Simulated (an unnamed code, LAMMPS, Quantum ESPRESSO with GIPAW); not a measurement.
# NMR parameters of a model of zirconosilicate glass, Zr2Si5Ca3O17

Aim: build a small model, relax it by DFT, and compute the NMR parameters of every atom, sorted by its surroundings. The system is a zirconosilicate glass of 27 atoms, Zr2Si5Ca3O17.

Report form: the programs' logs are mostly left out.

### Step 1. Making the glass

A glass has no crystal structure to start from, so one is made by melting and cooling. A pair potential does this in seconds, where DFT would need days.

5 SiO2, 2 ZrO2 and 3 CaO are placed at random in a cube, melted at 3500 K and cooled at 20 K/ps under a pair potential with partial charges, then annealed from 600 K and put through a short minimisation. The parameters are a working set for making starting structures, not a validated force field for this composition.

glass.data reads:

```
glass

27 atoms
4 atom types

0 7.2368 xlo xhi
0 7.2368 ylo yhi
0 7.2368 zlo zhi

Masses

1 28.085 # Si
2 91.224 # Zr
3 40.078 # Ca
4 15.999 # O

Atoms # charge

1 1 2.4000 2.8418 6.0831 1.8159
2 1 2.4000 7.1918 1.5965 0.1424
3 1 2.4000 3.2817 6.3404 3.9356
4 1 2.4000 0.6295 0.5050 3.0926
5 1 2.4000 3.2026 6.3872 7.0447
6 2 2.4000 4.8961 3.3540 7.1875
7 2 2.4000 1.1326 5.1682 0.8717
8 3 1.2000 3.0640 2.1577 6.4154
9 3 1.2000 5.6435 3.5010 3.2450
10 3 1.2000 3.9145 1.8858 4.1829
11 4 -1.2000 1.2902 2.9881 4.6590
12 4 -1.2000 0.3954 5.6719 5.4582
13 4 -1.2000 5.1700 6.9552 1.0725
14 4 -1.2000 6.2459 1.4762 3.2346
15 4 -1.2000 5.3468 5.0192 6.6454
16 4 -1.2000 2.4432 4.6850 5.9063
17 4 -1.2000 2.8006 1.7147 1.7762
18 4 -1.2000 6.5741 2.9961 5.0654
19 4 -1.2000 6.9400 5.4746 3.5555
20 4 -1.2000 4.5386 6.7924 5.6917
21 4 -1.2000 3.6231 3.7948 4.1530
22 4 -1.2000 5.5153 1.8534 6.0366
23 4 -1.2000 0.5404 0.2545 1.2171
24 4 -1.2000 0.4077 0.6627 5.1938
25 4 -1.2000 5.9434 2.5612 1.6449
26 4 -1.2000 0.3170 3.2337 1.9891
27 4 -1.2000 1.8990 4.9559 2.7725
```

in.glass reads:

```
units metal
atom_style charge
boundary p p p
read_data glass.data
pair_style hybrid/overlay coul/dsf 0.25 8.0 pedone 5.5
pair_coeff * * coul/dsf
pair_coeff 1 1 pedone 0 1 1 20 # Si-Si
pair_coeff 1 2 pedone 0 1 1 20 # Si-Zr
pair_coeff 1 3 pedone 0 1 1 20 # Si-Ca
pair_coeff 1 4 pedone 0.340554 2.0067 2.1 1 # Si-O
pair_coeff 2 2 pedone 0 1 1 20 # Zr-Zr
pair_coeff 2 3 pedone 0 1 1 20 # Zr-Ca
pair_coeff 2 4 pedone 0.206237 2.479675 2.436997 1 # Zr-O
pair_coeff 3 3 pedone 0 1 1 20 # Ca-Ca
pair_coeff 3 4 pedone 0.030211 2.241334 2.923245 5 # Ca-O
pair_coeff 4 4 pedone 0.042395 1.379316 3.618701 22 # O-O
neigh_modify every 1 delay 0 check yes one 4000
minimize 1e-6 1e-6 300 3000
reset_timestep 0
timestep 0.001
velocity all create 3500 1073 mom yes rot yes
thermo_style custom step temp pe press vol density
thermo 5000
fix 1 all nvt temp 3500 3500 0.1
run 20000
unfix 1
timestep 0.002
thermo 6666
dump 1 all custom 16000 quench.dump id type xs ys zs
dump_modify 1 sort id
fix 2 all nvt temp 3500 300 0.1
run 80000
unfix 2
undump 1
thermo 2500
fix 3 all npt temp 600 300 0.1 iso 1.0 1.0 1.0
run 15000
unfix 3
fix 4 all box/relax iso 0.0
minimize 1e-10 1e-8 2000 20000
write_dump all custom final.dump id type xs ys zs modify sort id
```

On the command line:

```
lmp -in in.glass -log none -nocite
```

### Step 2. Relaxation by DFT

NMR parameters follow bond lengths and angles closely, so the start is relaxed by DFT first. Cell and atoms are free.

This step: DFT, PBE, plane waves, PAW, scalar-relativistic, relaxation; PAW set soft_1 (unnamed code).

input.yaml reads:

```yaml
crystal:
  lattice:
    - [7.2256234557, 0.0, 0.0]
    - [0.0, 7.2256234557, 0.0]
    - [0.0, 0.0, 7.2256234557]
  atoms:
    - { symbol: Zr, position: [0.723865, 0.326467, 0.150248] }
    - { symbol: Zr, position: [0.69737, 0.691867, 0.50976] }
    - { symbol: Si, position: [0.975977, 0.635125, 0.902003] }
    - { symbol: Si, position: [0.704179, 0.968262, 0.856302] }
    - { symbol: Si, position: [0.388717, 0.515712, 0.840114] }
    - { symbol: Si, position: [0.441172, 0.94023, 0.176343] }
    - { symbol: Si, position: [0.047376, 0.983092, 0.331946] }
    - { symbol: Ca, position: [0.865866, 0.249489, 0.602443] }
[... 15 atom lines left out ...]
    - { symbol: O, position: [0.922201, 0.511218, 0.063185] }
    - { symbol: O, position: [0.465213, 0.616275, 0.666867] }
    - { symbol: O, position: [0.751527, 0.183388, 0.901692] }
    - { symbol: O, position: [0.523026, 0.794128, 0.309557] }
  symmetry: { detect: false }
kpoints:
  mp_grid: { grid: [2, 2, 2] }
scf:
  occupations: { method: fermi_dirac, width: 0.05 }
hamiltonian:
  xc: pbe
  pseudopotentials: { kind: paw, paw: { folder: soft_1 } }
output:
  forces: true
  stress: true
relax:
  f_tol: 0.04
  max_steps: 160
  escape_saddle: false
  cell: { stress_tol: 0.4, fix: [] }
```

On the command line:

```
dft run input.yaml --threads 4 --pin off --max-ram 14336MiB --backend cpu --events-out ev --progress --plain --runs-dir out
```

Run time: 50 s. Hardware: 4 threads of Arm Neoverse V2, shared host; peak memory 1.3 GiB.

The steps of the relaxation:

| step | energy less that of the first step (eV) | largest force component (eV/Å) | pressure (GPa) | volume (Å³) |
| --- | --- | --- | --- | --- |
| 1 | 0.0000 | 3.6094 | 7.14 | 377.25 |
| 2 | -1.6969 | 2.1981 | 3.16 | 384.33 |
| 3 | -2.3551 | 0.7109 | 1.05 | 386.35 |
| 4 | -2.4183 | 0.9647 | -0.16 | 386.15 |
| 5 | -2.5233 | 0.3327 | 0.04 | 384.90 |
| 6 | -2.5524 | 0.2740 | 0.15 | 386.60 |
| 7 | -2.5673 | 0.1007 | -0.01 | 386.51 |
| 8 | -2.5686 | 0.0633 | 0.09 | 386.33 |
| 9 | -2.5703 | 0.0802 | -0.02 | 386.30 |
| 10 | -2.5713 | 0.0284 | -0.01 | 386.43 |
| 11* | -2.6056 | 0.0285 | 0.13 | 386.43 |

Relaxation steps marked * repeat the geometry before them on a plane-wave basis chosen anew for their cell, so energy and pressure can jump there.

| cell as run | before | after | change |
| --- | --- | --- | --- |
| a (Å) | 7.226 | 7.140 | -1.2 % |
| b (Å) | 7.226 | 7.351 | +1.7 % |
| c (Å) | 7.226 | 7.370 | +2.0 % |
| α (°) | 90.00 | 88.05 | -2.2 % |
| β (°) | 90.00 | 88.40 | -1.8 % |
| γ (°) | 90.00 | 89.44 | -0.6 % |
| volume (Å³/atom) | 13.97 | 14.31 | +2.4 % |

The atoms that moved most (Å, as changes of fractional coordinates times the final cell):

| atom | dx | dy | dz | length |
| --- | --- | --- | --- | --- |
| O21 | -0.331 | -0.249 | 0.188 | 0.455 |
| O25 | 0.177 | -0.401 | 0.000 | 0.438 |
| Ca10 | -0.122 | 0.320 | -0.071 | 0.350 |
| O14 | -0.317 | -0.068 | -0.113 | 0.344 |
| O13 | 0.049 | -0.026 | 0.315 | 0.320 |
| O17 | 0.107 | 0.237 | 0.091 | 0.276 |
| Si5 | -0.145 | -0.211 | 0.033 | 0.258 |
| O16 | 0.136 | -0.088 | -0.193 | 0.252 |

Final coordinates:

```xyz
27
Lattice="7.1391 0.0348 0.1009 0.0348 7.3497 0.1250 0.1009 0.1250 7.3685" Properties=species:S:1:pos:R:3 pbc="T T T"
Zr    5.1795    2.4617    1.1367
Zr    5.0741    5.1958    3.8388
Si    7.0693    4.7882    6.6493
Si    5.2152    7.2644    6.5132
Si    2.7324    3.6978    6.3268
Si    3.2268    6.9993    1.6197
Si    0.4320    7.3318    2.6065
Ca    6.3757    2.0875    4.4670
Ca    1.7177    7.4027    6.2373
Ca    2.8257    2.4557    3.5986
O     5.0004    3.2764    3.0253
O     1.5811    7.0807    1.3934
O     3.7127    1.0899    2.0003
O     1.9963    2.3227    5.7914
O     1.5777    4.9291    6.5259
O     6.5002    4.2579    5.2236
O     6.5984    1.2644    2.1127
O     3.8607    6.9007    7.4086
O     4.8094    7.0347    4.9666
O     1.1157    0.5649    3.8591
O     3.6212    3.4867    7.6632
O     6.5870    6.3814    6.8549
O     6.7031    6.0211    2.9450
O     6.5377    3.7869    0.5413
O     3.5870    4.2283    5.0379
O     5.6256    1.4551    6.6394
O     3.6377    5.7642    2.5423
```

### Step 3. Field gradients

Nuclei with spin above ½ feel the field gradient, which sets the width and offset of their lines. It is a ground-state property, so one SCF run gives it.

This step: DFT, PBE, plane waves, PAW, scalar-relativistic, field gradients; PAW set soft_1, on the relaxed atoms.

input.yaml reads:

```yaml
crystal:
  lattice:
    - [7.13907859, 0.03478962, 0.1009146]
    - [0.03478962, 7.34973221, 0.12503087]
    - [0.1009146, 0.12503087, 7.36851261]
  atoms:
    - { symbol: Zr, position: [0.72194795, 0.32916286, 0.13879127] }
    - { symbol: Zr, position: [0.70030252, 0.695119, 0.49958987] }
[... 19 atom lines left out ...]
    - { symbol: O, position: [0.90576539, 0.84859066, 0.90348873] }
    - { symbol: O, position: [0.92971039, 0.80847212, 0.37322182] }
    - { symbol: O, position: [0.91253935, 0.51002879, 0.05230823] }
    - { symbol: O, position: [0.49027538, 0.5616269, 0.6674592] }
    - { symbol: O, position: [0.77457761, 0.17922339, 0.88739707] }
    - { symbol: O, position: [0.50117476, 0.77637755, 0.32499006] }
  symmetry: { detect: false }
kpoints:
  mp_grid: { grid: [2, 2, 2] }
scf:
  occupations: { method: fixed }
hamiltonian:
  xc: pbe
  pseudopotentials: { kind: paw, frozen_core: stored, paw: { folder: soft_1 } }
output:
  forces: true
  stress: true
  efg: { quadrupole_moments_barn: { Zr: -0.176, Ca: -0.0408, O: -0.02558 } }
  write_density: true
  write_potential: true
  elf: true
  volumetric_format: npy
```

Wall time 9.1 s (4 threads); peak memory 1.2 GiB; 35 s of CPU time.

The largest coupling is 30.8 MHz, on Zr1 (Zr[6]).

### Step 4. Ground state in pw.x

The magnetic response is built on the occupied wave functions of its own program, converged tightly since errors pass straight into the currents.

A patched development version of Quantum ESPRESSO. The PAW files were made with ld1.x from the pslibrary 1.0.0 recipes, with GIPAW reconstruction switched on.

scf.in reads:

```
&control
  calculation = 'scf'
  prefix = 'x'
  outdir = './tmp/'
  pseudo_dir = './'
/
&system
  ibrav = 0
  nat = 27
  ntyp = 4
  ecutwfc = 50
  ecutrho = 330
  nbnd = 88
  nosym = .true.
/
&electrons
  conv_thr = 1.0d-09
  mixing_beta = 0.7
  electron_maxstep = 100
/
ATOMIC_SPECIES
  Zr 91.224 Zr.pbe-spn-kjpaw_psl.1.0.0-gipaw.UPF
  Si 28.085 Si.pbe-n-kjpaw_psl.1.0.0-gipaw.UPF
  Ca 40.078 Ca.pbe-spn-kjpaw_psl.1.0.0-gipaw.UPF
  O 15.999 O.pbe-n-kjpaw_psl.1.0.0-gipaw.UPF
CELL_PARAMETERS angstrom
  7.13907859 0.03478962 0.10091460
  0.03478962 7.34973221 0.12503087
  0.10091460 0.12503087 7.36851261
ATOMIC_POSITIONS crystal
  Zr 0.72194795 0.32916286 0.13879127
  Zr 0.70030252 0.69511900 0.49958987
  Si 0.97473100 0.63192569 0.87832651
  Si 0.71365877 0.97041644 0.85768361
  Si 0.36842004 0.48699787 0.84531900
  Si 0.44458235 0.94685681 0.19766377
  Si 0.05092229 0.99160186 0.33620755
  Ca 0.88341650 0.26981106 0.58954685
[... 15 atom lines left out ...]
  O 0.91253935 0.51002879 0.05230823
  O 0.49027538 0.56162690 0.66745920
  O 0.77457761 0.17922339 0.88739707
  O 0.50117476 0.77637755 0.32499006
K_POINTS automatic
  2 2 2 1 1 1
```

On the command line:

```
mpirun -np 4 pw.x -nk 2 -in scf.in > scf.out
```

### Step 5. Shieldings

A weak, long-wave magnetic field induces currents, and the field that they make at each nucleus is its shielding.

nmr.in reads:

```
&inputgipaw
  job = 'nmr'
  prefix = 'x'
  tmp_dir = './tmp/'
  restart_mode = 'from_scratch'
  verbosity = 'low'
  q_gipaw = 0.01
  spline_ps = .true.
  conv_threshold = 1.0d-12
  use_nmr_macroscopic_shape = .false.
  pawproj(1) = .true.
  pawproj(2) = .true.
  pawproj(3) = .true.
  pawproj(4) = .true.
/
```

On the command line:

```
mpirun -np 4 gipaw.x -in nmr.in > nmr.out
```

This build of gipaw.x prints that it isn't audited and that its numbers are no references by themselves.

The f-sum rule, a check on cutoff and mesh, is missed by at most 0.022 electrons on its diagonal, or 8.0e-4 an atom.

### Step 6. NMR parameters atom by atom

A spectrum shows classes of sites and no single atoms, so each atom is labelled by its neighbours.

To turn shieldings into shifts, lines fitted to measured solids are used. 29Si: δ = (307.6 − σ) / 1.246, zero at TMS, fitted to 11 measured sites in Al2Si2O5(OH)4, Al2SiO5, BaSiO3, Li2Si2O5, LiAlSi2O6, Mg3Si4O10(OH)2, Na2Si2O5, SiO2 and SrLi2SiO4 and others, with a scatter of 1.4 ppm (standard error over the points kept). Those crystals were relaxed in atoms and cell by the unnamed code on the PAW set used for this model (soft_1). The σ that goes into the line is σ_iso plus the shape term of a spherical sample, 6.7 ppm here. No line is used for 43Ca: fewer than four measured compounds were at hand. The silicon line rests on four-coordinate oxides alone.

The shieldings hold no macroscopic shape term. Neighbours count within bond cut-offs, each next neighbour once, also across a shared edge; Qn counts bridges to any network cation, and angles are those at anions between two network cations; modifiers count anions within a fixed reach (Li 2.6, Na and Ca 3.0, Sr 3.2, Ba 3.4, K 3.45 Å to O), and bonds to H stay out of an anion's mean; (×n) marks like atoms. Qn is a tetrahedron with n bridging anions; a number in brackets is a coordination number. C_Q is for 17O, 43Ca and 91Zr.

| atom | surroundings | further | mean bond (Å) | bridge angle (°) | σ_iso (ppm) | span (ppm) | δ_iso (ppm) | C_Q (MHz) | η_Q |
| --- | --- | --- | --- | --- | --- | --- | --- | --- | --- |
| Zr1 | Zr[6] | next 5 Si, 1 Zr | 2.102 | 141 | 1655 | 139 | - | -30.8 | 0.09 |
| Zr2 | Zr[6] | next 5 Si, 1 Zr | 2.108 | 140 | 1649 | 171 | - | -29.9 | 0.86 |
| Si3 | Q4 | next 2 Si, 2 Zr | 1.638 | 134 | 415.9 | 71.1 | -92.3 | - | - |
| Si4 | Q4 | next 2 Si, 2 Zr | 1.642 | 131 | 407.8 | 59.9 | -85.8 | - | - |
| Si5 | Q3 | next 1 Si, 2 Zr | 1.651 | 145 | 412.4 | 66.4 | -89.4 | - | - |
| Si6 | Q4 | next 2 Si, 2 Zr | 1.638 | 134 | 416.3 | 80.3 | -92.6 | - | - |
| Si7 | Q3 | next 1 Si, 2 Zr | 1.649 | 145 | 411.7 | 55.8 | -88.9 | - | - |
| Ca8 | Ca[6] | - | 2.478 | - | 1069 | 99 | - | -4.79 | 0.33 |
| Ca9 | Ca[6] | - | 2.462 | - | 1118 | 122 | - | -4.36 | 0.91 |
| Ca10 | Ca[5] | - | 2.399 | - | 1087 | 83 | - | -8.46 | 0.40 |
| O11 | bridging Zr-O-Zr | near 2 Ca | 2.075 | 136 | -167.2 | 202.6 | - | -0.46 | 0.68 |
| O12 | bridging Si-O-Si | near 1 Ca | 1.676 | 126 | 181.8 | 55.8 | - | -4.92 | 0.86 |
| O13 | bridging Si-O-Zr | near 1 Ca | 1.899 | 131 | 86.6 | 80.2 | - | -3.33 | 0.69 |
| O14 | non-bridging Si-O | near 2 Ca | 1.649 | - | 91.4 | 86.4 | - | -2.75 | 0.30 |
| O15 | bridging Si-O-Si | near 1 Ca | 1.678 | 127 | 181.3 | 48.8 | - | -4.91 | 0.82 |
| O16 | bridging Si-O-Zr | near 1 Ca | 1.911 | 130 | 82.1 | 86.9 | - | -3.54 | 0.63 |
| O17 | bridging Si-O-Zr | near 1 Ca | 1.864 | 164 | 70.0 | 133.3 | - | -3.17 | 0.36 |
| O18 | bridging Si-O-Si | near 1 Ca | 1.673 | 137 | 176.1 | 39.3 | - | -5.24 | 0.55 |
| O19 | bridging Si-O-Zr | near 1 Ca | 1.894 | 126 | 104.1 | 129.7 | - | -2.42 | 0.68 |
| O20 | non-bridging Si-O | near 3 Ca | 1.660 | - | 99.0 | 64.2 | - | -2.71 | 0.33 |
| O21 | bridging Si-O-Zr | - | 1.843 | 146 | 61.5 | 265.3 | - | -3.64 | 0.25 |
| O22 | bridging Si-O-Si | near 1 Ca | 1.672 | 136 | 176.5 | 43.3 | - | -5.07 | 0.61 |
| O23 | bridging Si-O-Zr | - | 1.826 | 146 | 40.4 | 300.8 | - | -3.54 | 0.11 |
| O24 | bridging Si-O-Zr | - | 1.792 | 142 | 39.3 | 312.2 | - | -3.15 | 0.16 |
| O25 | bridging Si-O-Zr | near 1 Ca | 1.888 | 162 | 76.0 | 80.2 | - | -3.21 | 0.41 |
| O26 | bridging Si-O-Zr | near 1 Ca | 1.916 | 125 | 91.5 | 95.6 | - | -2.62 | 0.92 |
| O27 | bridging Si-O-Zr | - | 1.806 | 141 | 56.1 | 284.1 | - | -3.32 | 0.20 |

Gathered by surroundings (P_Q = |C_Q| (1 + η²/3)^½):

| nucleus | surroundings | atoms | scale | mean (ppm) | range (ppm) | mean P_Q (MHz) |
| --- | --- | --- | --- | --- | --- | --- |
| 29Si | Q3 | 2 | δ_iso | -89.2 | -89.4 to -88.9 | - |
| 29Si | Q4 | 3 | δ_iso | -90.2 | -92.6 to -85.8 | - |
| 17O | bridging Zr-O-Zr | 1 | σ_iso | -167.2 | - | 0.49 |
| 17O | bridging Si-O-Zr | 10 | σ_iso | 70.7 | 39.3 to 104.1 | 3.32 |
| 17O | non-bridging Si-O | 2 | σ_iso | 95.2 | 91.4 to 99.0 | 2.77 |
| 17O | bridging Si-O-Si | 4 | σ_iso | 178.9 | 176.1 to 181.8 | 5.45 |
| 43Ca | Ca[5] | 1 | σ_iso | 1087 | - | 8.69 |
| 43Ca | Ca[6] | 2 | σ_iso | 1093 | 1069 to 1118 | 4.90 |
| 91Zr | Zr[6] | 2 | σ_iso | 1652 | 1649 to 1655 | 32.08 |

Simulated spectrum: 29Si MAS at 25 kHz, 11.7 T (99.0 MHz), lines broadened by 4 ppm; rigid lattice, with dipolar and J couplings left out.

δ (ppm), intensity and a bar:
```
    -69.5       0.00 
    -70.6       0.00 
    -71.8       0.00 
    -72.9       0.01 
    -74.0       0.01 
    -75.1       0.01 
    -76.3       0.01 
    -77.4       0.01 
    -78.5       0.02 
    -79.7       0.02 #
    -80.8       0.03 #
    -81.9       0.06 ##
    -83.0       0.14 ####
    -84.2       0.29 #########
    -85.3       0.47 ##############
    -86.4       0.61 ##################
    -87.6       0.75 #######################
    -88.7       0.93 ############################
    -89.8       1.00 ##############################
    -90.9       0.99 ##############################
    -92.1       0.97 #############################
    -93.2       0.78 #######################
    -94.3       0.46 ##############
    -95.4       0.20 ######
    -96.6       0.08 ##
    -97.7       0.04 #
    -98.8       0.03 #
   -100.0       0.02 
   -101.1       0.02 
   -102.2       0.01 
   -103.3       0.01 
   -104.5       0.01 
   -105.6       0.01 
   -106.7       0.01 
   -107.9       0.00 
   -108.9       0.00
```

Well-separated maxima, weaker and overlapping ones left out (ppm: height): -89.8: 1.00.

### Step 7. Results

| Item | Value |
| --- | --- |
| non-bridging anions per network cation | 0.29 |
| 29Si in Q3 | 2 atoms, mean δ_iso -89.2 ppm |
| 29Si in Q4 | 3 atoms, mean δ_iso -90.2 ppm |
| 17O, bridging Zr-O-Zr | 1 atom, mean σ_iso -167.2 ppm, mean P_Q 0.49 MHz |
| 17O, bridging Si-O-Zr | 10 atoms, mean σ_iso 70.7 ppm, mean P_Q 3.32 MHz |
| 17O, non-bridging Si-O | 2 atoms, mean σ_iso 95.2 ppm, mean P_Q 2.77 MHz |
| 17O, bridging Si-O-Si | 4 atoms, mean σ_iso 178.9 ppm, mean P_Q 5.45 MHz |
| 43Ca, Ca with 5 neighbours | 1 atom, mean σ_iso 1087 ppm, mean P_Q 8.69 MHz |
| 43Ca, Ca with 6 neighbours | 2 atoms, mean σ_iso 1093 ppm, mean P_Q 4.90 MHz |
| 91Zr, Zr with 6 neighbours | 2 atoms, mean σ_iso 1652 ppm, mean P_Q 32.08 MHz |

The 27 atoms fall into 9 classes of surroundings; 29Si covers δ_iso -92.6 to -85.8 ppm over Q3 and Q4. The mean 29Si shift doesn't fall clearly at every step from Q3 to Q4 here (-1.1 ppm per bridge), as the usual order would have it; the classes hold few atoms. Non-bridging oxygens have smaller couplings than bridging ones (mean P_Q 2.8 against 3.7 MHz), as their bonds to the modifiers are more ionic. Over the 10 sites of class bridging Si-O-Zr, σ_iso rises with the mean bond length, by 4.3 ppm for each 0.01 Å (correlation +0.90). The cell grew by 2.4 % in volume. The shares of structural units belong to this one small cell, cooled at 20 K/ps, and are not those of a real glass; strain and the lack of motion tend to raise C_Q of tetrahedral and modifier sites. In tests on four oxide crystals this set-up gave field gradients 4 to 9 % above those of a second PAW code at oxygen, and 6 % below at Al in corundum. Semilocal functionals place the empty d states of Ca and Zr too low, which deshields neighbouring O and F too much. The k mesh (2×2×2, shifted) is coarse and was not converged for this cell.

[Logs are printed without paths, hosts, clocks, repeated set-up lines and the standing remarks that a program may print on its own settings, such as how far it seeks lower states.]

[Hosts, paths, dates, database ids (printed as entryN), source tags and the programs' standing remarks are cut or masked in the printed files.]

[Where a shifted k mesh is named, it is that of the shielding runs; field gradients and relaxations by the unnamed code can have run on the unshifted mesh.]

[This study's Quantum ESPRESSO runs used a patched development version (8.0dev).]
